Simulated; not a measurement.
# Twisted Ti3C2O2 MXene bilayer, 46.83° (266 atoms): taking the cell apart, part 2 of 4

How much energy holds the two parts of twisted Ti3C2O2 MXene bilayer, 46.83° (266 atoms) together, how does it fall off with distance, and how much does it hang on the functional?

Kohn-Sham DFT, PBE+D3(BJ), PAW (set soft_2), plane waves.

The cell: 114 Ti, 76 C and 76 O. The main run has no spin polarisation.

So far. Step 2 (Single point at the start): The r.m.s. force at the start is 0.27 eV/Å. Step 3 (Relaxation): The relaxation converged after 4 steps, 1.30 eV below its start, with a largest force component of 0.034 eV/Å.

## (4) Single point at the relaxed geometry

One more single point at the end of the walk gives the fuller output and checks the residual forces.

Contents of input.yaml:

```yaml
crystal:
  lattice:
    - [13.2511, 0.0, 0.0]
    - [-6.62555, 11.47579, 0.0]
    - [0.0, 0.0, 28.52]
  atoms:
    - { symbol: Ti, position: [0.05275, 0.63162, 0.33299] }
    - { symbol: C, position: [0.17573, 0.77198, 0.3764] }
    - { symbol: C, position: [0.19303, 0.6492, 0.28943] }
    - { symbol: Ti, position: [0.19303, 0.64921, 0.4222] }
    - { symbol: Ti, position: [0.17555, 0.77188, 0.24366] }
    - { symbol: O, position: [0.05298, 0.63152, 0.45375] }
    [... 254 atom lines left out ...]
    - { symbol: C, position: [0.32991, 0.70625, 0.71054] }
    - { symbol: C, position: [0.34723, 0.8463, 0.62356] }
    - { symbol: Ti, position: [0.34736, 0.84652, 0.75631] }
    - { symbol: Ti, position: [0.32979, 0.70609, 0.57775] }
    - { symbol: O, position: [0.4702, 0.82899, 0.78789] }
    - { symbol: O, position: [0.46991, 0.8286, 0.54616] }
kpoints:
  mp_grid: { grid: [3, 3, 1] }
hamiltonian:
  xc: pbe
  dispersion: d3bj
scf:
  occupations: { method: gaussian, width: 0.05 }
output:
  forces: true
  populations: true
  dos:
    method: { smearing: { sigma: 0.1 } }
    de: 0.1
    projected: { site_lists: { C: [C], O: [O], Ti: [Ti] } }
  eigenvalues: true
  write_density: true
  write_potential: true
  volumetric_format: npy
  elf: true
```

Started as:

```console
> dft run input.yaml --threads 5 --pin off --max-ram 81920MiB --backend cuda --events-out ev --progress --plain --runs-dir out
```

Numbers of over 12 decimals in the logs are rounded to 6 here.

The program printed:

```text
[...]
GPU FFT provider: cuFFT
GPU libraries: cuBLAS 13.8.2, cuFFT 12.4.0, cuSOLVER 12.3.4
Crystal: 266 atoms, lattice volume = 4336.946 Å³
Basis set: ecut = 420 eV, 84779 PW (Γ), exchange–correlation on 180×180×384 points (8 copies of the dense FFT grid, shifted against one another)
Bands: 1330, of which v1, the nominal top of the filled ones, is band 1064 counted from 1 (1063 counted from 0)
Symmetry: 1 space group operations
[...]
k-points: 5 of 9 (time reversal used)
[...]
GPU buffer pool allocated for 1555200 grid points (all kernels)
[...]
SCF iter   1: F=—  HF=-347501.853581 eV  |F-HF|=—  |Δ(HF+E_count)|=         —  Δρ=6.87e-3  dr2=8.10e0  ethr=1.77e-3  ⟨swp⟩=6.0  Hψ=27652  notcnv=0  defer=498
[...]
SCF iter  10: F=-347501.146441 eV  HF=-347501.146441 eV  |F-HF|=1.53e-7  |Δ(HF+E_count)|=   9.47e-7  Δρ=8.31e-7  dr2=1.80e-8  ethr=4.70e-12  ⟨swp⟩=23.0  Hψ=70946  notcnv=0
SCF 1 converged in 10 iterations: F = -347501.146441 eV  dr2 = 1.80e-8
[...]
WARN: The output density's exchange-correlation potential varies sharply where the density is thin. Do not read a vacuum level from v_tot or v_xc, or from such a field of the output density. On a cell that repeats whose density bears no net charge and no dipole along the vacuum's axis use v_es (v_loc + v_h of the components); [...]
SCF converged after 10 iterations
Free energy (F): -347501.146441 eV
[...]
Internal energy: -347501.086036 eV  (E = F + TS)
E sigma→0 (E₀):  -347501.116238 eV
Entropy (-TS):   -0.060405 eV (-0.227 meV/atom)
Fermi energy:    6.025533 eV
[...]
--- Forces (eV/Å), atoms counted from 1 ---
  atom   1  Ti    -0.00272858    -0.00361202    -0.00193892
  atom   2  C      0.00103979     0.00708237    -0.00460376
  atom   3  C      0.00608212     0.01089025     0.00342101
  atom   4  Ti     0.00389796    -0.00300654     0.00926973
  atom   5  Ti    -0.00920855    -0.00622611     0.01104760
  atom   6  O     -0.00486358     0.00818185    -0.00222249
  atom   7  O      0.00365329     0.02119338    -0.00826793
  atom   8  Ti     0.00146881     0.00067718     0.00645940
  atom   9  C     -0.00195242     0.00074698     0.00268153
  atom  10  C      0.00061545     0.00309402     0.00696647
  atom  11  Ti    -0.00489489    -0.00465814     0.00085784
  atom  12  Ti     0.00232659    -0.00019757     0.01924432
  atom  13  O     -0.00214413    -0.00335365     0.00436963
  atom  14  O      0.00620602    -0.00216657    -0.02208558
[...]
atom 265  O     -0.00870714     0.00067602     0.00505754
  atom 266  O     -0.00180686     0.00735544    -0.00519838
  max |Σ_I F_I| component: 3.23e-7 eV/Å
--- Band table (eV; the first three rows and the last of 5) ---
[...]
--- Löwdin populations: 266 sites ---
  site symbol       q [e]
     0     Ti     11.1400
     1      C      4.8481
     2      C      4.8504
[...]
265      O      6.6057
  spilling = 0.003349 (of n_electrons = 2128.000000)
```

Run time: 57 s. Hardware: 1 × NVIDIA H100 80GB HBM3 with 5 threads of AMD EPYC 7R13 (Zen 3), shared host; peak memory 14 GiB; 92 s of CPU time.

The program notes that the exchange-correlation potential is rough where the density is thin.

The run gave:

| Quantity | Value |
| --- | --- |
| free energy | -347501.1464 eV |
| free energy per atom | -1306.3953 eV/atom |
| SCF cycles | 10 |
| r.m.s. force component | 0.0081 eV/Å |
| longest force | 0.04037 eV/Å |
| Fermi energy | 6.026 eV |
| levels partly filled by over 2 per cent | 13 |
| potential in mid-vacuum, over the Fermi level | 5.895 eV |
| potential 4.5 Å over the upper face | 5.895 eV |
| potential 4.5 Å under the lower face | 5.895 eV |
| spilling of the projection | 0.003349 |

Löwdin charges by element (they lack the spilled electrons, 0.027 e an atom on average):

```csv
element,coordination,atoms,mean charge (e),spread,least,most
C,all,76,-0.849,0.0013,-0.851,-0.847
O,all,76,-0.605,0.0022,-0.607,-0.599
Ti,all,114,1.03,0.122,0.860,1.12
```

By region:

```csv
region,atoms,mean length of the force (eV/Å)
layer 1,133,0.012
layer 2,133,0.013
```

Density of states as counts of states in windows of 1 eV (from the Fermi level), total and the larger projections:

```csv
from (eV),to (eV),total,Ti d,O p,C p,C s
-14,-12,0.0,0.0,0.0,0.0,0.0
-12,-11,17.0,0.5,0.1,0.3,7.5
-11,-10,62.1,9.1,0.7,1.4,37.4
-10,-9,73.0,15.6,0.5,0.7,50.2
-9,-7,0.0,0.0,0.0,0.0,0.0
-7,-6,7.8,2.0,2.9,1.7,0.1
-6,-5,153.2,37.3,86.9,16.2,1.5
-5,-4,295.9,66.6,173.8,39.5,2.9
-4,-3,130.8,39.8,38.7,45.0,1.4
-3,-2,185.2,67.9,33.3,77.6,1.3
-2,-1,109.3,34.4,18.3,53.1,0.6
-1,0,31.0,12.2,5.3,12.6,0.1
0,1,61.3,45.4,7.9,6.6,0.3
1,2,177.6,151.2,11.6,10.9,1.2
```

Between -26 and -14 eV lie 152 more states.

The stored curve holds about 1217 of the 2128 electrons; the rest, give or take the few that broadening carries across the Fermi level, lie in deeper levels below its range.

The levels nearest the highest filled one (over half full), pooled over k-points and spins:

```csv
level less the highest filled one (eV),occupation
-0.0134,1.32
-0.0132,1.32
-0.0131,1.32
-3.0e-4,1.04
0,1.03
0,1.03
0.0427,0.242
0.0952,0.008
0.0958,0.008
0.0962,0.007
0.104,0.004
0.104,0.004
```

Planar average of the electrostatic potential energy along the normal, with the Fermi level as zero, after a running mean with a triangular window 4 Å wide at its base:

```csv
height (Å),potential energy (eV)
0.0,5.90
0.7,5.90
1.6,5.90
2.4,5.89
3.3,5.86
4.0,5.36
4.9,2.34
5.6,-2.42
6.5,-7.62
7.3,-9.11
8.2,-8.86
8.9,-8.70
9.7,-8.83
10.5,-8.75
11.3,-9.08
12.2,-8.52
12.9,-5.31
13.8,-0.37
14.6,0.07
15.4,-4.41
16.2,-8.10
17.1,-9.13
17.8,-8.82
18.7,-8.80
19.5,-8.75
20.2,-8.80
21.1,-9.13
21.8,-8.14
22.7,-3.45
23.5,1.52
24.4,5.07
25.1,5.83
26.0,5.89
26.7,5.89
27.6,5.89
28.4,5.89
```

Electrostatic potential energy in the ca plane at fractional y = 0.215, with atoms of Ti and C and O within 0.2 Å of it. With pseudopotentials it is smooth inside the atoms' cores, unlike the true potential.

Ten even steps from '0' (-31 eV) to '9' (12 eV), each cell a mean:
```
88999999987655788864457788877789999999999999999
88899999711278888620015889885115999999999999999
45789999610178888610004889884003999999999999999
00489999976788887754357887555568999999999999999
00489999999888721268888873000378999999999999999
35689999999888700058899872000268999999999999999
73127999998766764588888875222589999999999999999
71005999985201368888885236778899999999999999999
86569999984000158898871005888999999999999999999
88999999986311478887776347888899999999999999999
88999999964677888752246888877558999999999999999
78899999710388888620015888885005999999999999999
24789999964677888752236888887558999999999999999
01589999998766777777778887545789999999999999999
24789999998877764588888885212589999999999999999
77889999998888876676678886323689999999999999999
87579999987777788864357888777779999999999999999
56679999987544688875567778888889999999999999999
35789999988644678888888777655789999999999999999
56899999998877864578888885212589999999999999999
87789999998888875677678886323689999999999999999
85358999987644688877677778767889999999999999999
76579999985100268888874026888899999999999999999
77899999985100268888885126888899999999999999999
```
Columns run along c (16.0 Å, from fractional 0.44 to 1.00 of the cell; values clipped at the 3rd and 97th percentile), rows up along a (13.3 Å). Atoms in or near the plane, at fractional coordinates: O at (0.45, 0.68), Ti at (0.67, 0.89), C at (0.62, 0.77), Ti at (0.76, 0.77), O at (0.79, 0.89), O at (0.55, 0.89), C at (0.71, 0.65), Ti at (0.58, 0.65).

Valence density in the ca plane at fractional y = 0.215, with atoms of Ti and C and O within 0.2 Å of it. It is the smooth field of the valence electrons, not physical close to the nuclei.

Values in units of 1e0 e/Å³, 13 rows by 16 columns, each cell a mean:
```
0.0 0.1 3.0 2.5 0.2 0.3 1.2 0.7 0.1 0.0 0.2 1.6 0.6 0.2 1.5 1.8
0.0 0.1 0.3 0.6 0.8 0.3 0.4 1.4 1.5 0.1 0.3 2.8 0.7 0.2 2.7 3.0
0.0 0.1 0.2 0.7 1.2 0.3 0.2 2.8 3.4 0.1 0.0 0.1 0.3 1.2 0.8 0.2
0.0 1.6 2.0 0.2 0.8 4.6 0.6 0.2 2.2 1.6 0.0 0.1 0.7 0.9 0.5 0.3
0.0 1.2 1.6 0.3 0.5 3.2 0.7 0.3 1.5 1.1 0.0 0.8 5.5 0.7 0.2 0.7
0.0 0.1 3.5 2.8 0.2 0.3 1.3 0.7 0.1 0.1 0.1 1.0 1.1 0.3 0.8 1.1
0.0 0.1 0.9 0.9 0.5 0.3 0.6 0.7 0.6 0.1 0.2 2.0 0.6 0.2 1.9 2.2
0.0 0.1 0.2 0.6 1.0 0.3 0.3 2.0 2.1 0.1 0.0 0.2 0.3 0.6 0.5 0.3
0.0 0.3 0.6 0.3 0.4 0.9 0.4 0.3 0.6 0.3 0.1 0.3 0.3 0.6 0.6 0.4
0.0 0.4 0.6 0.3 0.5 1.1 0.3 0.4 0.9 0.4 0.1 0.5 0.8 0.3 0.4 0.5
0.0 0.1 0.4 0.5 0.5 0.3 0.5 0.6 0.5 0.1 0.0 0.1 0.3 0.8 0.5 0.3
0.0 0.7 1.0 0.2 0.4 2.1 0.5 0.2 1.1 0.7 0.1 0.3 0.7 0.5 0.4 0.4
0.0 0.3 0.7 0.5 0.4 0.8 0.4 0.3 0.5 0.3 0.0 0.6 4.1 0.6 0.2 0.6
```
Columns run along c (16.0 Å, from fractional 0.16 to 0.72 of the cell), rows up along a (13.3 Å). Atoms in or near the plane, at fractional coordinates: Ti at (0.33, 0.68), C at (0.29, 0.82), Ti at (0.42, 0.82), O at (0.45, 0.68), O at (0.21, 0.68), Ti at (0.67, 0.89), C at (0.62, 0.77), O at (0.55, 0.89), C at (0.71, 0.65), Ti at (0.58, 0.65).

13 levels are partly filled, by over 2 % (on the run's k-points): no clear gap opens at this level. Levels of broken or missing bonds inside a gap of the host would look the same. Mean Löwdin charges: C -0.85, O -0.60, Ti +1.03 e (they miss 0.33 % of the electrons, so they add up to more than the cell's charge). The potential stands 5.89 eV above the Fermi level over the upper face and 5.90 eV under the lower one, a reading of the work function, with no dipole correction.

## (5) The lower part alone

The lower part (layer 1) is solved alone, atoms held, in the same cell.

Contents of input.yaml:

```yaml
crystal:
  lattice:
    - [13.2511, 0.0, 0.0]
    - [-6.62555, 11.47579, 0.0]
    - [0.0, 0.0, 28.52]
  atoms:
    - { symbol: Ti, position: [0.05275, 0.63162, 0.33299] }
    - { symbol: C, position: [0.17573, 0.77198, 0.3764] }
    - { symbol: C, position: [0.19303, 0.6492, 0.28943] }
    - { symbol: Ti, position: [0.19303, 0.64921, 0.4222] }
    - { symbol: Ti, position: [0.17555, 0.77188, 0.24366] }
    - { symbol: O, position: [0.05298, 0.63152, 0.45375] }
    [... 121 atom lines left out ...]
    - { symbol: C, position: [0.0701, 0.50881, 0.37645] }
    - { symbol: C, position: [0.08768, 0.38603, 0.2894] }
    - { symbol: Ti, position: [0.08727, 0.38567, 0.422] }
    - { symbol: Ti, position: [0.07021, 0.50883, 0.24373] }
    - { symbol: O, position: [0.94687, 0.36796, 0.45369] }
    - { symbol: O, position: [0.94727, 0.36846, 0.21212] }
kpoints:
  mp_grid: { grid: [3, 3, 1] }
hamiltonian:
  xc: pbe
  dispersion: d3bj
scf:
  occupations: { method: gaussian, width: 0.05 }
output:
  forces: true
  eigenvalues: true
  write_density: true
  write_potential: true
  volumetric_format: npy
```

The program printed:

```text
[...]
GPU FFT provider: cuFFT
GPU libraries: cuBLAS 13.8.2, cuFFT 12.4.0, cuSOLVER 12.3.4
Crystal: 133 atoms, lattice volume = 4336.946 Å³
Basis set: ecut = 420 eV, 84779 PW (Γ), exchange–correlation on 180×180×384 points (8 copies of the dense FFT grid, shifted against one another)
Bands: 665, of which v1, the nominal top of the filled ones, is band 532 counted from 1 (531 counted from 0)
Symmetry: 1 space group operations
[...]
k-points: 5 of 9 (time reversal used)
[...]
GPU buffer pool allocated for 1555200 grid points (all kernels)
[...]
SCF iter   1: F=—  HF=-173748.357581 eV  |F-HF|=—  |Δ(HF+E_count)|=         —  Δρ=5.03e-3  dr2=4.32e0  ethr=1.77e-3  ⟨swp⟩=6.0  Hψ=14145  notcnv=0  defer=179
[...]
SCF iter   8: F=—  HF=-173747.935325 eV  |F-HF|=—  |Δ(HF+E_count)|=   7.03e-6  Δρ=4.17e-6  dr2=1.28e-6  ethr=9.57e-10  ⟨swp⟩=2.6  Hψ=4216  notcnv=0  defer=600
SCF iter   9: F=-173747.935327 eV  HF=-173747.935327 eV  |F-HF|=1.57e-7  |Δ(HF+E_count)|=   1.66e-6  Δρ=7.46e-7  dr2=3.08e-8  ethr=9.40e-12  ⟨swp⟩=22.2  Hψ=33437  notcnv=0
SCF 1 converged in 9 iterations: F = -173747.935327 eV  dr2 = 3.08e-8
[...]
SCF converged after 9 iterations
Free energy (F): -173747.935327 eV
[...]
Internal energy: -173747.905769 eV  (E = F + TS)
E sigma→0 (E₀):  -173747.920548 eV
Entropy (-TS):   -0.029559 eV (-0.222 meV/atom)
Fermi energy:    0.054076 eV
[...]
Σ components = -173747.935327   (vs F -173747.935327, Δ=0.00e0)
--- Forces (eV/Å), atoms counted from 1 ---
  atom   1  Ti    -0.00351729    -0.00462411    -0.01959312
  atom   2  C      0.00098212     0.00820278    -0.01667611
  atom   3  C      0.00696597     0.01137218    -0.00810915
  atom   4  Ti     0.00002716    -0.00566643    -0.04772672
[...]
atom 133  O      0.01415798     0.00193102     0.00192151
  max |Σ_I F_I| component: 2.93e-5 eV/Å
--- Band table (eV; the first three rows and the last of 5) ---
[...]
```

The job ended after 27 s (1 × NVIDIA H100 80GB HBM3 with 5 threads; peak memory 2.1 GiB; 49 s of CPU time).

## (6) The upper part alone

The upper part (layer 2) is solved alone in the same way.

input.yaml, the sections that differ from step 5:

```yaml
crystal:
  lattice:
    - [13.2511, 0.0, 0.0]
    - [-6.62555, 11.47579, 0.0]
    - [0.0, 0.0, 28.52]
  atoms:
    - { symbol: Ti, position: [0.25968, 0.14484, 0.66734] }
    - { symbol: C, position: [0.11916, 0.02197, 0.71073] }
    - { symbol: C, position: [0.13694, 0.16258, 0.62398] }
    - { symbol: Ti, position: [0.13687, 0.16248, 0.75652] }
    - { symbol: Ti, position: [0.11899, 0.02217, 0.5785] }
    - { symbol: O, position: [0.2597, 0.14484, 0.78798] }
    [... 121 atom lines left out ...]
    - { symbol: C, position: [0.32991, 0.70625, 0.71054] }
    - { symbol: C, position: [0.34723, 0.8463, 0.62356] }
    - { symbol: Ti, position: [0.34736, 0.84652, 0.75631] }
    - { symbol: Ti, position: [0.32979, 0.70609, 0.57775] }
    - { symbol: O, position: [0.4702, 0.82899, 0.78789] }
    - { symbol: O, position: [0.46991, 0.8286, 0.54616] }
# kpoints, hamiltonian, scf, output: as in step 5
```

The program printed:

```text
[...]
GPU FFT provider: cuFFT
GPU libraries: cuBLAS 13.8.2, cuFFT 12.4.0, cuSOLVER 12.3.4
Crystal: 133 atoms, lattice volume = 4336.946 Å³
Basis set: ecut = 420 eV, 84779 PW (Γ), exchange–correlation on 180×180×384 points (8 copies of the dense FFT grid, shifted against one another)
Bands: 665, of which v1, the nominal top of the filled ones, is band 532 counted from 1 (531 counted from 0)
Symmetry: 1 space group operations
[...]
k-points: 5 of 9 (time reversal used)
[...]
GPU buffer pool allocated for 1555200 grid points (all kernels)
[...]
SCF iter   1: F=—  HF=-173748.357292 eV  |F-HF|=—  |Δ(HF+E_count)|=         —  Δρ=5.03e-3  dr2=4.32e0  ethr=1.77e-3  ⟨swp⟩=6.2  Hψ=14151  notcnv=0  defer=179
[...]
SCF iter   9: F=—  HF=-173747.934823 eV  |F-HF|=—  |Δ(HF+E_count)|=   1.85e-6  Δρ=1.26e-6  dr2=1.17e-7  ethr=9.40e-12  ⟨swp⟩=22.8  Hψ=34839  notcnv=0
SCF iter  10: F=-173747.934823 eV  HF=-173747.934823 eV  |F-HF|=1.41e-8  |Δ(HF+E_count)|=   2.29e-7  Δρ=2.56e-7  dr2=2.69e-9  ethr=9.40e-12  ⟨swp⟩=12.0  Hψ=23936  notcnv=0
SCF 1 converged in 10 iterations: F = -173747.934823 eV  dr2 = 2.69e-9
[...]
SCF converged after 10 iterations
Free energy (F): -173747.934823 eV
[...]
Internal energy: -173747.905303 eV  (E = F + TS)
E sigma→0 (E₀):  -173747.920063 eV
Entropy (-TS):   -0.029520 eV (-0.222 meV/atom)
Fermi energy:    0.055069 eV
[...]
Σ components = -173747.934823   (vs F -173747.934823, Δ=0.00e0)
--- Forces (eV/Å), atoms counted from 1 ---
  atom   1  Ti     0.00080378    -0.00109351     0.02864167
  atom   2  C      0.00573043     0.00832740     0.02103896
  atom   3  C     -0.00270620     0.00101666     0.01118380
  atom   4  Ti    -0.00704967    -0.00585639    -0.01937100
[...]
atom 133  O      0.00156513     0.03288451    -0.02056748
  max |Σ_I F_I| component: 1.12e-5 eV/Å
--- Band table (eV; the first three rows and the last of 5) ---
[...]
```

Elapsed: 28 s, on 1 × NVIDIA H100 80GB HBM3 with 5 threads; peak memory 2.1 GiB; 51 s of CPU time.

The whole (-347501.146 eV) less the lower (-173747.935 eV) and the upper part (-173747.935 eV) leaves -5.276 eV.

## (7) Upper part moved by +0.3 Å

Moving the upper part rigidly maps the well in which it sits.

Contents of input.yaml:

```yaml
crystal:
  lattice:
    - [13.2511, 0.0, 0.0]
    - [-6.62555, 11.47579, 0.0]
    - [0.0, 0.0, 28.52]
  atoms:
    - { symbol: Ti, position: [0.05275, 0.63162, 0.33299] }
    - { symbol: C, position: [0.17573, 0.77198, 0.3764] }
    - { symbol: C, position: [0.19303, 0.6492, 0.28943] }
    - { symbol: Ti, position: [0.19303, 0.64921, 0.4222] }
    - { symbol: Ti, position: [0.17555, 0.77188, 0.24366] }
    - { symbol: O, position: [0.05298, 0.63152, 0.45375] }
    [... 254 atom lines left out ...]
    - { symbol: C, position: [0.32991, 0.70625, 0.72106] }
    - { symbol: C, position: [0.34723, 0.8463, 0.63408] }
    - { symbol: Ti, position: [0.34736, 0.84652, 0.76683] }
    - { symbol: Ti, position: [0.32979, 0.70609, 0.58827] }
    - { symbol: O, position: [0.4702, 0.82899, 0.79841] }
    - { symbol: O, position: [0.46991, 0.8286, 0.55668] }
kpoints:
  mp_grid: { grid: [3, 3, 1] }
hamiltonian:
  xc: pbe
  dispersion: d3bj
scf:
  occupations: { method: gaussian, width: 0.05 }
output:
  forces: true
  eigenvalues: true
```

The program printed:

```text
[...]
GPU FFT provider: cuFFT
GPU libraries: cuBLAS 13.8.2, cuFFT 12.4.0, cuSOLVER 12.3.4
Crystal: 266 atoms, lattice volume = 4336.946 Å³
Basis set: ecut = 420 eV, 84779 PW (Γ), exchange–correlation on 180×180×384 points (8 copies of the dense FFT grid, shifted against one another)
Bands: 1330, of which v1, the nominal top of the filled ones, is band 1064 counted from 1 (1063 counted from 0)
Symmetry: 1 space group operations
[...]
k-points: 5 of 9 (time reversal used)
[...]
GPU buffer pool allocated for 1555200 grid points (all kernels)
[...]
SCF iter   1: F=—  HF=-347501.554979 eV  |F-HF|=—  |Δ(HF+E_count)|=         —  Δρ=6.97e-3  dr2=8.49e0  ethr=1.77e-3  ⟨swp⟩=6.0  Hψ=27774  notcnv=0  defer=460
[...]
SCF iter  10: F=-347500.784163 eV  HF=-347500.784163 eV  |F-HF|=4.19e-9  |Δ(HF+E_count)|=   8.56e-7  Δρ=8.24e-7  dr2=2.71e-8  ethr=4.70e-12  ⟨swp⟩=15.0  Hψ=32866  notcnv=0
SCF 1 converged in 10 iterations: F = -347500.784163 eV  dr2 = 2.71e-8
[...]
SCF converged after 10 iterations
Free energy (F): -347500.784163 eV
[...]
Internal energy: -347500.720105 eV  (E = F + TS)
E sigma→0 (E₀):  -347500.752134 eV
Entropy (-TS):   -0.064058 eV (-0.241 meV/atom)
Fermi energy:    6.016114 eV
[...]
--- Forces (eV/Å), atoms counted from 1 ---
  atom   1  Ti    -0.00316889    -0.00387572    -0.00522871
  atom   2  C      0.00103585     0.00738708    -0.00913711
  atom   3  C      0.00653585     0.01095173    -0.00040802
  atom   4  Ti     0.00212897    -0.00297193     0.02723771
  atom   5  Ti    -0.00911300    -0.00607735     0.00560972
  atom   6  O     -0.02278330     0.01567206     0.05191508
  atom   7  O      0.00364465     0.02131054    -0.00631350
  atom   8  Ti     0.00202554     0.00053367     0.00361410
  atom   9  C     -0.00307466    -0.00019714    -0.00319210
  atom  10  C      0.00076818     0.00267605     0.00270211
  atom  11  Ti    -0.00792340     0.00036384     0.03284549
  atom  12  Ti     0.00216290     0.00002463     0.01409867
  atom  13  O     -0.04567482    -0.01373818     0.11623647
  atom  14  O      0.00618723    -0.00208961    -0.02037058
[...]
atom 265  O     -0.00881199     0.00068183     0.00292386
  atom 266  O      0.00048266     0.02270719    -0.04773898
  max |Σ_I F_I| component: 4.45e-6 eV/Å
--- Band table (eV; the first three rows and the last of 5) ---
[...]
```

It took 23 s on 1 × NVIDIA H100 80GB HBM3 with 5 threads; peak memory 2.2 GiB; 28 s of CPU time.

Upper part moved by +0.3 Å: the energy stands 0.362 eV above that of the reference.

[end of part 2 of 4]

[Logs are printed without paths, hosts, clocks, repeated set-up lines and the standing remarks that a program may print on its own settings, such as how far it seeks lower states.]

[Hosts, paths, dates, database ids (printed as entryN), source tags and the programs' standing remarks are cut or masked in the printed files.]
